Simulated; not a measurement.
# Bands, cutoff and cost in G0W0 for GeH (chair-type functionalised monolayer)

Aim: see how the G0W0 gap of GeH (chair-type functionalised monolayer) on LDA moves with empty bands and screening cutoff, and what each rung costs.

Main program and level: unnamed code; G0W0 on LDA, plane waves, PAW; PAW set soft_1.

**1. Set-up**

The cell holds 4 atoms: 2 Ge and 2 H. Cell: a = 3.966 Å, b = 3.966 Å, c = 30.800 Å, α = 90.0°, β = 90.0°, γ = 120.0°. It derives from Ge1H1. Vacuum lies along c.

The structure was relaxed with LDA. The runs that relaxed it are not among those shown. The Coulomb interaction is cut off across the vacuum.

**2. 180 empty bands, screening to 33 eV**

G0W0 replaces the xc potential by the self-energy, built once from these orbitals. Only a window of levels is corrected, while the sums run over the empty bands that the input names. This step takes PAW set soft_1 files.

Input file input.yaml:

```yaml
crystal:
  lattice:
    - [3.9656224036, 0.0, 0.0]
    - [-1.9828112018, 3.4343297434, 0.0]
    - [0.0, 0.0, 30.8]
  atoms:
    - { symbol: Ge, position: [0.3333333333, 0.6666666667, 0.5118603261] }
    - { symbol: Ge, position: [0.6666666667, 0.3333333333, 0.4881396739] }
    - { symbol: H, position: [0.3333333333, 0.6666666667, 0.5618823602] }
    - { symbol: H, position: [0.6666666667, 0.3333333333, 0.4381176398] }
  periodic: [true, true, false]
kpoints:
  mp_grid: { grid: [6, 6, 1] }
hamiltonian:
  xc: lda
  pseudopotentials: { kind: paw, paw: { folder: soft_1 }, xc_functional: pbe }
scf:
  occupations: { method: fixed }
gw:
  n_empty_bands: 180
  ecut_chi: 33.0
  qp_bands: [v2, c2]
  qp_kpoints: band_edges
  screening: { model: contour_deformation }
```

Command:

```console
$ dft run input.yaml --threads 2 --pin off --max-ram 73728MiB --backend cuda --events-out ev --progress --plain --runs-dir out --devices 1 --max-vram 13GiB
```

Numbers of over 12 decimals in the logs are rounded to 6 here.

The program printed:

```text
GPUs: using 1 of 1 available (devices: 1).
Engine: dft, x86_64-unknown-linux-gnu
Pseudopotentials: kind: paw
Pseudopotential: Ge, paw, valence charge 14, recommended cutoff 420 eV (normal), soft_1/Ge.paw
Pseudopotential: H, paw, valence charge 1, recommended cutoff 420 eV (normal), soft_1/H.paw
Functional definition: SPW92
  exchange = slater_x
  correlation = pw_c
device memory: the entry about to start is reckoned to put 1.8 GiB on a device that reports 49.2 GiB free (of which the cap on the GPU budget leaves the run 13.0 GiB)
GPU FFT provider: cuFFT
GPU libraries: cuBLAS 13.8.2, cuFFT 12.4.0, cuSOLVER 12.3.4
Crystal: 4 atoms, lattice volume = 419.473 Å³
Basis set: ecut = 420 eV, 8275 PW (Γ)
Bands: 19, of which v1, the nominal top of the filled ones, is band 15 counted from 1 (14 counted from 0)
Symmetry: 12 space group operations
Space group: P-3m1 (ITA 164), of the structure as read, at distance tolerance 7.5e-5 Å
k-points: 7 of 36
Non-local potential: Ge, projectors of the file, l = 0: 2, l = 1: 2, l = 2: 3, l = 3: 1
Non-local potential: H, projectors of the file, l = 0: 2, l = 1: 1
PAW form: soft (Blöchl's): semilocal exchange-correlation on the pseudo side does not see the compensation charge
PAW frozen core: Ge, regenerated for the run's functional, and the local potential with it (the file was generated under x = pbe(κ = 0.804, μ = 0.219515), c = pbe(β = 0.066725))
PAW one-centre angular grid: Ge, 590 points (default); XC on 64 Gauss nodes
PAW one-centre angular grid: H, 110 points (default); XC on 64 Gauss nodes
Initial density: superposition of atomic densities (neutral atoms: chi_scale 0, normalization atom)
Initial wavefunctions: pseudopotential atomic-orbital guess
GPU buffer pool allocated for 157464 grid points (all kernels)
GPU transforms: local potential and band sums: pruned to the plane-wave sphere, on 25×27×216
Functional: x = slater, c = lda
SCF iter   1: F=—  HF=-8462.674155 eV  |F-HF|=—  |Δ(HF+E_count)|=         —  Δρ=2.08e-2  dr2=1.71e0  ethr=3.10e-3  ⟨swp⟩=6.7  Hψ=632  notcnv=0  defer=9
preconditioner: auto → none  [insulator: Δε(μ)=1.405 eV  Ē_g=9.793 eV  n_scr=16 (ndim 8)  ℏωp=5.7 eV  f_vac=0.792  ε∞_Penn≈1.3]
SCF iter   2: F=—  HF=-8462.116088 eV  |F-HF|=—  |Δ(HF+E_count)|=   5.58e-1  Δρ=8.02e-3  dr2=2.11e-1  ethr=3.10e-3  ⟨swp⟩=3.3  Hψ=258  notcnv=0  defer=12
SCF iter   3: F=—  HF=-8462.046543 eV  |F-HF|=—  |Δ(HF+E_count)|=   6.95e-2  Δρ=1.20e-3  dr2=2.58e-3  ethr=7.05e-4  ⟨swp⟩=3.4  Hψ=227  notcnv=0  defer=13
SCF iter   4: F=—  HF=-8462.046078 eV  |F-HF|=—  |Δ(HF+E_count)|=   4.64e-4  Δρ=3.23e-4  dr2=4.22e-4  ethr=8.59e-6  ⟨swp⟩=4.1  Hψ=304  notcnv=0  defer=13
SCF iter   5: F=—  HF=-8462.045873 eV  |F-HF|=—  |Δ(HF+E_count)|=   2.05e-4  Δρ=6.62e-5  dr2=7.12e-6  ethr=1.41e-6  ⟨swp⟩=2.6  Hψ=260  notcnv=0  defer=13
SCF iter   6: F=—  HF=-8462.045873 eV  |F-HF|=—  |Δ(HF+E_count)|=   1.81e-7  Δρ=7.35e-6  dr2=2.15e-7  ethr=2.37e-8  ⟨swp⟩=3.0  Hψ=250  notcnv=0  defer=13
SCF iter   7: F=-8462.045873 eV  HF=-8462.045873 eV  |F-HF|=1.83e-8  |Δ(HF+E_count)|=   2.79e-8  Δρ=1.42e-6  dr2=1.79e-8  ethr=3.33e-10  ⟨swp⟩=13.6  Hψ=724  notcnv=0
SCF 1 converged in 7 iterations: F = -8462.045873 eV  dr2 = 1.79e-8
  greatest PAW one-centre occupation: 0.998 electrons in one spin orbital (limit 2), on the Ge atom at site 1 (counted from 0), in its partial waves of l = 2
device memory: the entry about to start is reckoned to put 2.3 GiB on a device that reports 48.6 GiB free (of which the cap on the GPU budget leaves the run 13.0 GiB)
NSCF: frozen V_eff on 7 k-points
the band table was solved once the SCF had ended and its energy, with any forces and stress, was formed, with the checks that follow a solve (1019 applications of the Hamiltonian). They found nothing against the state; the energy, forces and stress were not computed again (output.eigenvalues in the input reference)
device memory: the entry about to start is reckoned to put 3.1 GiB on a device that reports 48.7 GiB free (of which the cap on the GPU budget leaves the run 13.0 GiB)
NSCF: frozen V_eff on 7 k-points
G₀W₀ screening: q 1/7
[... further progress lines ...]
SCF converged after 7 iterations
Free energy (F): -8462.045873 eV
Harris-Foulkes:  -8462.045873 eV  (|F-HF|=1.83e-8)
Internal energy: -8462.045873 eV  (E = F + TS)
E sigma→0 (E₀):  -8462.045873 eV
Fermi energy:    -4.967841 eV
--- Per-component energies (eV) ---
  E_band       = -679.967895
  E_kinetic    = 212.012015
  E_local      = -45481.177677  (includes V_loc(G=0)·N_el)
  E_nonlocal   = 445.411177
  E_hartree    = 22446.322307
  E_xc         = -158.965677
  E_vxc        = -152.414423  (∫ρ·V_xc dr)
  E_paw        = -3872.581481  (= ΣΔE_a)
  E_vpaw       = -596.427272  (= ΣTr[D̂ρ^β])
  E_aug_tail   = -0.001792  (compensation charges beyond the density's cutoff)
  E_ewald      = 17943.118601
  E_core_change = 3.816653  (= ΣΔE_core)
  E_smearing   = -0.000000  (= −TS)
  E_closure    = -0.000000  (closes the sum)
  Σ components = -8462.045873   (vs F -8462.045873, Δ=0.00e0)
--- Band table (eV; the first three rows and the last of 7) ---
  k-point 0: bands = [... 11 lower, -11.3065, -7.4316, -4.9678, -4.9678, -3.7224, -1.2117, -0.7595, -0.7595]
  k-point 1: bands = [... 11 lower, -11.3245, -7.4562, -7.0757, -5.5285, -2.4611, -0.9456 (-0.9456°), -0.7861, 0.1194]
  k-point 2: bands = [... 11 lower, -11.8934, -8.5836, -7.5759, -6.2956, -2.9229, -0.8568, -0.3584, 0.6575]
  k-point 6: bands = [... 11 lower, -13.5664, -8.4891, -8.0656, -8.0656, -0.8849, -0.4356, -0.4356, 2.0942]
  ° read free of the cell's end (the report's vacuum.weakly_bound_levels)
--- G₀W₀: contour deformation, 6 samples at zero and on the imaginary axis and 2 off it, 36 q-points, 180 empty bands' worth ---
  eigenvalues of the whole cell's RPA ε∞ on this k-mesh (on a slab, of 1 + 4πα/V) = 1.1196, 4.3433, 4.3433; static W/v taken at q = 0 is 0.470571
  bands read: the sum over 195 bands ends inside a degenerate multiplet in 2 slots, whose members it reads at an even weight; the widest, k=0: bands 195 to 196 (counted from 1) at 1/2 each
  gw.qp_kpoints: band_edges: 5 of 7 stored k-points solved, in 1 pass; an edge of the gap read off the rows below is read off those points alone
    valence top: of the k-points left out ik 5 came nearest to being solved in a further pass, in band 14 (counted from 1, as in the quasiparticle table): it holds the edge there only if its correction is more favourable than any solved in that band by at least 2.884 eV; those differ by 0.740 eV
    conduction bottom: of the k-points left out ik 5 came nearest to being solved in a further pass, in band 16 (counted from 1, as in the quasiparticle table): it holds the edge there only if its correction is more favourable than any solved in that band by at least 2.039 eV; those differ by 0.279 eV
  `?` marks the rows in doubt; gw_qp.tsv's column doubts and the gw_qp event give each row's grounds
    ik  band        ε_KS         Σx   Σc(E_QP)       V_xc       Z   E_QP_lin       E_QP  E_QP is
     0    14     -4.9678   -15.6478     1.2342   -14.5353  0.7086    -4.8470    -4.8461  root
     0    15     -4.9678   -15.6478     1.2342   -14.5353  0.7086    -4.8470    -4.8461  root
     0    16     -3.7224   -10.4688    -3.1145   -14.6203  0.7171    -2.4877    -2.6854  root ?
     0    17     -1.2117    -3.3110    -2.5527    -6.4322  0.7567    -0.6156    -0.6431  root
     1    14     -7.0757   -15.4055     1.7973   -13.5817  0.6823    -7.1022    -7.1021  root
     1    15     -5.5285   -15.4049     1.3732   -14.0946  0.7032    -5.4659    -5.4656  root
     1    16     -2.4611    -8.7601    -3.3380   -13.0399  0.7118    -1.4021    -1.5193  root ?
     1    17     -0.9456    -3.7769    -2.7432    -7.1813  0.7500    -0.2437    -0.2844  root
     2    14     -7.5759   -16.1797     2.8489   -12.7123  0.6860    -8.2307    -8.1944  root
     2    15     -6.2956   -15.3476     1.6740   -13.6598  0.6950    -6.3095    -6.3095  root
     2    16     -2.9229    -7.8395    -3.2869   -11.9634  0.7152    -2.0051    -2.0859  root
     2    17     -0.8568    -4.6472    -3.3923    -8.7641  0.7239    -0.0782    -0.1323  root
     3    14     -7.7695   -16.0731     2.8532   -12.6263  0.6825    -8.3958    -8.3631  root
     3    15     -6.5930   -15.3537     1.7985   -13.5162  0.6919    -6.6322    -6.6320  root
     3    16     -3.0398    -8.1251    -3.2853   -12.2467  0.7136    -2.1230    -2.2036  root
     3    17     -1.3655    -4.6325    -3.3640    -8.6742  0.7227    -0.6443    -0.6879  root
     4    14     -7.5818   -16.1074     2.8317   -12.6644  0.6853    -8.2295    -8.1930  root
     4    15     -6.6739   -14.9030     1.7094   -13.1054  0.6901    -6.7626    -6.7621  root
     4    16     -1.2437    -5.5314    -3.2601    -9.5493  0.7238    -0.4235    -0.4859  root
     4    17     -1.0684    -8.5799    -3.8395   -13.4190  0.6936     0.0791    -0.0687  root ?
```

Wall time 9 s (1 × NVIDIA H100 80GB HBM3 (shared by 6 runs) with 2 threads of AMD EPYC 7R13 (Zen 3), shared host); peak memory 1.4 GiB; 8.9 s of CPU time.

Numbers from this step:

* bands summed: 195
* plane waves in the screening matrix: 167
* q-points in the mesh: 36
* G0W0 gap on the mesh: 2.161 eV
* k of the valence top: 0, 0, 0
* k of the conduction bottom: 0, 0, 0
* starting gap on the mesh: 1.245 eV
* Z at the valence top: 0.7086
* Z at the conduction bottom: 0.7171
* least direct G0W0 gap on the computed points: 2.161 eV

The gap on the mesh goes from 1.25 eV to 2.16 eV, a correction of +0.92 eV. The program marks an edge row as in doubt. Between the two edge states, bare exchange in place of the xc potential would open the gap by 5.26 eV, and correlation takes back 4.35 eV.

**3. 510 empty bands, screening to 66 eV**

Bands and screening cutoff are moved together, since each hides the error of the other.

Changes to input.yaml since step 2:

```diff
@@ -19,4 +19,4 @@
 gw:
-  n_empty_bands: 180
-  ecut_chi: 33.0
+  n_empty_bands: 510
+  ecut_chi: 66.0
   qp_bands: [v2, c2]
```

The program printed:

```text
GPUs: using 1 of 1 available (devices: 1).
[...]
GPU FFT provider: cuFFT
GPU libraries: cuBLAS 13.8.2, cuFFT 12.4.0, cuSOLVER 12.3.4
Crystal: 4 atoms, lattice volume = 419.473 Å³
Basis set: ecut = 420 eV, 8275 PW (Γ)
Bands: 19, of which v1, the nominal top of the filled ones, is band 15 counted from 1 (14 counted from 0)
Symmetry: 12 space group operations
[...]
k-points: 7 of 36
[...]
GPU buffer pool allocated for 157464 grid points (all kernels)
[...]
SCF iter   1: F=—  HF=-8462.674155 eV  |F-HF|=—  |Δ(HF+E_count)|=         —  Δρ=2.08e-2  dr2=1.71e0  ethr=3.10e-3  ⟨swp⟩=6.7  Hψ=632  notcnv=0  defer=9
[...]
SCF iter   7: F=-8462.045873 eV  HF=-8462.045873 eV  |F-HF|=1.83e-8  |Δ(HF+E_count)|=   2.79e-8  Δρ=1.42e-6  dr2=1.79e-8  ethr=3.33e-10  ⟨swp⟩=13.6  Hψ=724  notcnv=0
SCF 1 converged in 7 iterations: F = -8462.045873 eV  dr2 = 1.79e-8
[...]
NSCF: frozen V_eff on 7 k-points
[...]
G₀W₀ screening: q 1/7
[... further progress lines ...]
SCF converged after 7 iterations
Free energy (F): -8462.045873 eV
[...]
Internal energy: -8462.045873 eV  (E = F + TS)
E sigma→0 (E₀):  -8462.045873 eV
Fermi energy:    -4.967841 eV
[...]
--- Band table (eV; the first three rows and the last of 7) ---
  k-point 0: bands = [... 11 lower, -11.3065, -7.4316, -4.9678, -4.9678, -3.7224, -1.2117, -0.7595, -0.7595]
  k-point 1: bands = [... 11 lower, -11.3245, -7.4562, -7.0757, -5.5285, -2.4611, -0.9456 (-0.9456°), -0.7861, 0.1194]
  k-point 2: bands = [... 11 lower, -11.8934, -8.5836, -7.5759, -6.2956, -2.9229, -0.8568, -0.3584, 0.6575]
  k-point 6: bands = [... 11 lower, -13.5664, -8.4891, -8.0656, -8.0656, -0.8849, -0.4356, -0.4356, 2.0942]
  ° read free of the cell's end (the report's vacuum.weakly_bound_levels)
[...]
0    14     -4.9678   -15.6478     0.8462   -14.5353  0.7046    -5.2391    -5.2341  root
     0    15     -4.9678   -15.6478     0.8462   -14.5353  0.7046    -5.2391    -5.2341  root
     0    16     -3.7224   -10.4688    -3.2932   -14.6203  0.7142    -2.7719    -2.8641  root ?
     0    17     -1.2117    -3.3110    -2.6333    -6.4322  0.7572    -0.7048    -0.7236  root
     1    14     -7.0757   -15.4055     1.4896   -13.5817  0.6787    -7.4184    -7.4099  root
     1    15     -5.5285   -15.4049     1.0089   -14.0946  0.6998    -5.8365    -5.8298  root
     1    16     -2.4611    -8.7601    -3.5335   -13.0399  0.7099    -1.6565    -1.7147  root
     1    17     -0.9456    -3.7769    -2.8369    -7.1813  0.7497    -0.3518    -0.3781  root
     2    14     -7.5759   -16.1797     2.6254   -12.7123  0.6804    -8.4986    -8.4178  root
[...]
4    14     -7.5818   -16.1074     2.6077   -12.6644  0.6798    -8.4963    -8.4171  root
     4    15     -6.6739   -14.9030     1.4051   -13.1054  0.6877    -7.0790    -7.0664  root
     4    16     -1.2437    -5.5314    -3.3882    -9.5493  0.7246    -0.5759    -0.6139  root
     4    17     -1.0684    -8.5799    -4.0471   -13.4190  0.6922    -0.2028    -0.2764  root
```

Elapsed: 21 s, on 1 × NVIDIA H100 80GB HBM3 (shared by 6 runs) with 2 threads; peak memory 2.1 GiB; 28 s of CPU time.

This step gave:

| Property | Result |
| --- | --- |
| bands summed | 525 |
| plane waves in the screening matrix | 539 |
| q-points in the mesh | 36 |
| G0W0 gap on the mesh | 2.370 eV |
| k of the valence top | 0, 0, 0 |
| k of the conduction bottom | 0, 0, 0 |
| starting gap on the mesh | 1.245 eV |
| Z at the valence top | 0.7046 |
| Z at the conduction bottom | 0.7142 |
| least direct G0W0 gap on the computed points | 2.370 eV |

Against the run with 6×6×1 mesh, 180 empty bands, screening to 33 eV, PAW set soft_1 files, the gap moves by +0.21 eV.

**4. 1098 empty bands, screening to 110 eV**

Changes to input.yaml since step 3:

```diff
@@ -18,5 +18,6 @@
   occupations: { method: fixed }
+  convergence: { dr2_threshold: 1.0e-10 }
 gw:
-  n_empty_bands: 510
-  ecut_chi: 66.0
+  n_empty_bands: 1098
+  ecut_chi: 110.0
   qp_bands: [v2, c2]
```

The program printed:

```text
GPUs: using 1 of 1 available (devices: 1).
[...]
GPU FFT provider: cuFFT
GPU libraries: cuBLAS 13.8.2, cuFFT 12.4.0, cuSOLVER 12.3.4
Crystal: 4 atoms, lattice volume = 419.473 Å³
Basis set: ecut = 420 eV, 8275 PW (Γ)
Bands: 19, of which v1, the nominal top of the filled ones, is band 15 counted from 1 (14 counted from 0)
Symmetry: 12 space group operations
[...]
k-points: 7 of 36
[...]
3    17     -1.3654    -4.6325    -3.5210    -8.6741  0.7223    -0.8231    -0.8449  root
     4    14     -7.5817   -16.1074     2.4722   -12.6644  0.6778    -8.6768    -8.5525  root ?
     4    15     -6.6736   -14.9029     1.2486   -13.1053  0.6871    -7.2499    -7.2225  root
     4    16     -1.2436    -5.5311    -3.4819    -9.5489  0.7241    -0.6823    -0.7076  root
     4    17     -1.0681    -8.5797    -4.1981   -13.4188  0.6915    -0.3855    -0.4272  root
[key lines of the parts left out:]
SCF converged after 9 iterations
Free energy (F): -8462.045873 eV
Fermi energy:    -4.967574 eV
```

Elapsed: 38 s, on 1 × NVIDIA H100 80GB HBM3 (shared by 6 runs) with 2 threads; peak memory 3.7 GiB.

Numbers from this step:

```
bands summed                                 : 1113
plane waves in the screening matrix          : 1115
G0W0 gap on the mesh                         : 2.391 eV
k of the valence top                         : 0, 0, 0
k of the conduction bottom                   : 0, 0, 0
starting gap on the mesh                     : 1.245 eV
least direct G0W0 gap on the computed points : 2.391 eV
```

Against the run with 6×6×1 mesh, 510 empty bands, screening to 66 eV, PAW set soft_1 files, the gap moves by +0.02 eV.

**5. 2018 empty bands, screening to 165 eV**

Changes to input.yaml since step 4:

```diff
@@ -18,6 +18,5 @@
   occupations: { method: fixed }
-  convergence: { dr2_threshold: 1.0e-10 }
 gw:
-  n_empty_bands: 1098
-  ecut_chi: 110.0
+  n_empty_bands: 2018
+  ecut_chi: 165.0
   qp_bands: [v2, c2]
```

The program printed:

```text
GPUs: using 1 of 1 available (devices: 1).
[...]
GPU FFT provider: cuFFT
GPU libraries: cuBLAS 13.8.2, cuFFT 12.4.0, cuSOLVER 12.3.4
Crystal: 4 atoms, lattice volume = 419.473 Å³
Basis set: ecut = 420 eV, 8275 PW (Γ)
Bands: 19, of which v1, the nominal top of the filled ones, is band 15 counted from 1 (14 counted from 0)
Symmetry: 12 space group operations
[...]
k-points: 7 of 36
[...]
3    17     -1.3655    -4.6325    -3.5591    -8.6742  0.7230    -0.8645    -0.8830  root
     4    14     -7.5818   -16.1074     2.4069   -12.6644  0.6772    -8.7730    -8.6179  root ?
     4    15     -6.6739   -14.9030     1.1726   -13.1054  0.6870    -7.3363    -7.2989  root
     4    16     -1.2437    -5.5314    -3.5382    -9.5493  0.7241    -0.7445    -0.7640  root
     4    17     -1.0684    -8.5799    -4.2946   -13.4190  0.6915    -0.4959    -0.5239  root
[key lines of the parts left out:]
SCF converged after 7 iterations
Free energy (F): -8462.045873 eV
Fermi energy:    -4.967841 eV
```

Elapsed: 2.1 min, on 1 × NVIDIA H100 80GB HBM3 (shared by 6 runs) with 2 threads; peak memory 8 GiB.

Numbers from this step:

```yaml
bands_summed: 2033
plane_waves_in_the_screening_matrix: 1919
g0w0_gap_on_the_mesh: 2.341 eV
k_of_the_valence_top: 0, 0, 0
k_of_the_conduction_bottom: 0, 0, 0
starting_gap_on_the_mesh: 1.245 eV
least_direct_g0w0_gap_on_the_computed_points: 2.341 eV
```

Against the run with 6×6×1 mesh, 1098 empty bands, screening to 110 eV, PAW set soft_1 files, the gap moves by −0.05 eV.

(Continued in part 2 of 2.)

[Paths, hosts, dates, memory and timing lines, banners, echoed tables and standing remarks are left out of the program output.]

[Logs are printed without paths, hosts, clocks, repeated set-up lines and the standing remarks that a program may print on its own settings, such as how far it seeks lower states.]

[Runs of the session that timed out or met a known fault of the program may be left out.]

[Cells called generated may have been cut or substituted from an entry of the Crystallography Open Database or the Materials Project.]

[Hosts, paths, dates, database ids (printed as entryN), source tags and the programs' standing remarks are cut or masked in the printed files.]
